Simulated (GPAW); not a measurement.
# 1T-NiO2 monolayer: work function by functional and basis, part 2 of 2

Aim: the work function of both faces of 1T-NiO2 monolayer, and its spread over functionals and bases. Where a layer proves gapped, the work function hangs on where the smearing puts the Fermi level, and the band edges take its place.

GPAW 26.7.0; GPAW, PAW setups; layer in a repeated cell with vacuum, relaxation of atoms and in-plane cell (the session's first sound run).

So far, upper work function (eV): step 3 (plane waves, PBE) 7.47; step 6 (self-consistent run: xc = "vdW-DF2", GPAW, PAW setups, GPAW) 8.12; step 7 (self-consistent run: xc = "RPBE") 7.33; step 8 (OptPBE vdW: xc = "optPBE-vdW", GPAW, PAW setups, GPAW) 7.79; step 9 (real-space grid: mode = "fd", PBE, GPAW) 7.48.

### 10. Atomic orbitals: mode = "lcao"

Level of this step: GPAW, PAW setups; slab in vacuum (GPAW).

Atom-centred orbitals end a few angstrom from the surface, which tests how much the density's tail matters.

Contents of run.py:

```python
import json
import numpy as np
from ase import Atoms
from gpaw import GPAW

slab = Atoms(
    ['O', 'Ni', 'O'],
    positions=[
        [1.39939, 0.80794, 7.00000],
        [-0.00000, -0.00000, 7.96872],
        [-0.00000, 1.61588, 8.93744]],
    cell=[[2.79879, -0.0, 0.0], [-1.39939, 2.42382, 0.0], [0.0, 0.0, 15.9374]],
    pbc=[True, True, False])

slab.calc = GPAW(mode='lcao', basis='dzp', h=0.18, xc='PBE', kpts={'size': (12, 12, 1), 'gamma': True},
                 occupations={'name': 'fermi-dirac', 'width': 0.05}, nbands='120%',
                 convergence={'density': 1e-05}, maxiter=200,
                 poissonsolver={'dipolelayer': 'xy'},
                 symmetry={'tolerance': 1e-3}, txt='slab.txt')
result = {}
energy = slab.get_potential_energy()
fermi = slab.calc.get_fermi_level()
v = slab.calc.get_electrostatic_potential().mean((0, 1)) - fermi
n = slab.calc.get_pseudo_density().mean((0, 1))
L = slab.cell[2, 2]
z = np.arange(len(v)) * L / len(v)
low, high = slab.positions[:, 2].min(), slab.positions[:, 2].max()
below, above = np.interp([low - 4.8, high + 4.8], z, v)
slopes = [np.interp(x, z, np.gradient(v, z)) for x in (low - 4.8, high + 4.8)]
eps = np.array([[slab.calc.get_eigenvalues(k, s) for k in range(len(slab.calc.get_ibz_k_points()))]
                for s in range(slab.calc.get_number_of_spins())]) - fermi
top, bottom = eps[eps < 0].max(), eps[eps > 0].min()
dipole = slab.get_dipole_moment()[2]
print(f'energy {energy:.4f} eV, Fermi level {fermi:.4f} eV, dipole {dipole:.5f} e A')
print(f'potential 4.8 A off the faces, from the Fermi level: lower {below:.4f} eV, upper {above:.4f} eV')
print(f'slope of the potential there: lower {slopes[0]:.5f}, upper {slopes[1]:.5f} eV/A')
print(f'nearest levels on the mesh: {top:.4f} and {bottom:.4f} eV')
print('magnetic moment', round(slab.get_magnetic_moment(), 3))
result.update(energy=energy, fermi=fermi, dipole=dipole, below=below, above=above, slopes=slopes, edges=[top, bottom],
              z=z.tolist(), v=v.tolist(), n=n.tolist(), positions=slab.positions.tolist(),
              forces=slab.get_forces(apply_constraint=False).tolist(), moments=slab.get_magnetic_moments().tolist())
json.dump(result, open('result.json', 'w'))
```

Launch:

```console
$ OMP_NUM_THREADS=1 OPENBLAS_NUM_THREADS=1 python run.py
```

What it wrote:

```text
energy -17.4070 eV, Fermi level -7.5572 eV, dipole 0.00038 e A
potential 4.8 A off the faces, from the Fermi level: lower 7.5613 eV, upper 7.5531 eV
slope of the potential there: lower -0.00000, upper 0.00000 eV/A
nearest levels on the mesh: -0.6965 and 0.6712 eV
magnetic moment 0.0
```

Wall time 29 s (1 thread of Arm Neoverse V2, shared host); peak memory 0.18 GiB.

Numbers from this step:

```
dipole along the normal                    : 3.83e-4 e·Å
levels nearest the Fermi level on the mesh : -0.6965, 0.6712 eV from the Fermi level
upper work function                        : 7.553 eV
lower work function                        : 7.561 eV
upper ionisation energy                    : 8.250 eV
```

Electrostatic potential energy of an electron (without an applied field's), less the Fermi level, planar mean against z:

z (Å), electrostatic potential energy of an electron (without an applied field's), less the Fermi level, planar mean (eV) and a bar from the least value:
```
      0.0        7.6 ##############################
      0.5        7.6 ##############################
      1.0        7.6 ##############################
      1.5        7.6 ##############################
      2.0        7.6 ##############################
      2.5        7.6 ##############################
      3.0        7.6 ##############################
      3.5        7.6 ##############################
      4.0        7.6 ##############################
      4.5        7.6 ##############################
      5.0        7.5 ##############################
      5.5        7.5 ##############################
      6.0        6.9 #############################
      6.5        2.7 ########################
      7.0      -12.0 #####
      7.5       -9.4 ########
      8.0      -15.5 
      8.5       -8.9 #########
      9.0      -10.9 ######
      9.5        3.7 #########################
     10.0        7.0 #############################
     10.5        7.5 ##############################
     11.0        7.5 ##############################
     11.5        7.5 ##############################
     12.0        7.6 ##############################
     12.5        7.6 ##############################
     13.0        7.6 ##############################
     13.5        7.6 ##############################
     14.0        7.6 ##############################
     14.5        7.6 ##############################
     15.0        7.6 ##############################
     15.5        7.6 ##############################
```

The highest filled level lies 0.697 eV under the Fermi level, so the ionisation energy from the upper face is 7.553 + 0.697 = 8.250 eV, against 8.158 eV in the base run.

### 11. All levels side by side

Times are for 1 thread of Arm Neoverse V2, shared host. The runs compared:

```tsv
no.	run	upper ionisation energy (eV)	time	memory (GiB)
1	pw	8.158	17 s	0.18
2	revPBE	8.033	17 s	0.18
3	LDA	8.431	16 s	0.17
4	vdW DF2	8.866	22 s	0.28
5	RPBE	8.033	17 s	0.18
6	optPBE vdW	8.506	22 s	0.28
7	fd	8.170	36 s	0.27
8	lcao	8.250	29 s	0.18
```

### 12. Side by side

Results and costs are gathered.

This step: comparison of work functions, dipole and cost (GPAW 26.7.0).

Ladder, by row:

```tsv
step	code	work function, upper (eV)	work function, lower (eV)	dipole (e Å)	wall time (s)	peak memory (GiB)	threads
pw	GPAW	7.465	7.474	3.91e-4	16.76	0.18	1
revPBE	GPAW	7.329	7.337	3.91e-4	16.86	0.18	1
LDA	GPAW	7.799	7.807	3.91e-4	16.02	0.17	1
vdW-DF2	GPAW	8.116	8.124	3.91e-4	21.56	0.28	1
RPBE	GPAW	7.327	7.335	3.91e-4	16.77	0.18	1
optPBE-vdW	GPAW	7.786	7.794	3.90e-4	21.55	0.28	1
fd	GPAW	7.476	7.484	3.82e-4	35.68	0.27	1
lcao	GPAW	7.553	7.561	3.83e-4	29.06	0.18	1
```

### 13. Outcome

| Quantity | Value |
| --- | --- |
| work function, upper and lower face (Fermi level placed in the gap by the smearing) | 7.465 and 7.474 eV |
| ionisation energy from the upper face (highest filled level on the mesh) | 8.16 eV |
| electron affinity from the upper face (lowest empty Kohn-Sham level on the mesh) | 6.80 eV |
| dipole along the normal | 3.9e-4 e Å, near the numerical noise |

**Reading.** With plane waves and PBE the ionisation energy from the upper face is 8.16 eV and the Kohn-Sham electron affinity 6.80 eV. The levels nearest the Fermi level on the mesh lie 1.36 eV apart, so the slab is gapped there: the smearing puts the Fermi level inside the gap, and from either face the ionisation energy is the work function plus 0.69 eV. Both are Kohn-Sham levels on the mesh, and semilocal gaps are too small, so the affinity tends to come out too large and the ionisation energy too small. Work functions of a gapped slab move with the place of the Fermi level in the gap; over the runs without a planted fault the highest filled level on the mesh lies 8.03 (revPBE) to 8.87 eV (vdW-DF2) under the upper vacuum level. The starting lattice was a guess from atomic radii; the relaxation moved it by 8 %. The small printed dipole stands for a step of -10 meV from the lower to the upper face, and the probes find -8.3 meV; values this small are near the numerical noise of both. The runs had no spin polarisation, so a magnetic state, which thin layers of d-metal atoms can have, wasn't tested. The layer's cell and atoms come from the relaxation; spin-orbit coupling and temperature are left out.

[Logs are printed without paths, hosts, clocks, repeated set-up lines and the standing remarks that a program may print on its own settings, such as how far it seeks lower states.]

[Hosts, paths, dates, database ids (printed as entryN), source tags and the programs' standing remarks are cut or masked in the printed files.]
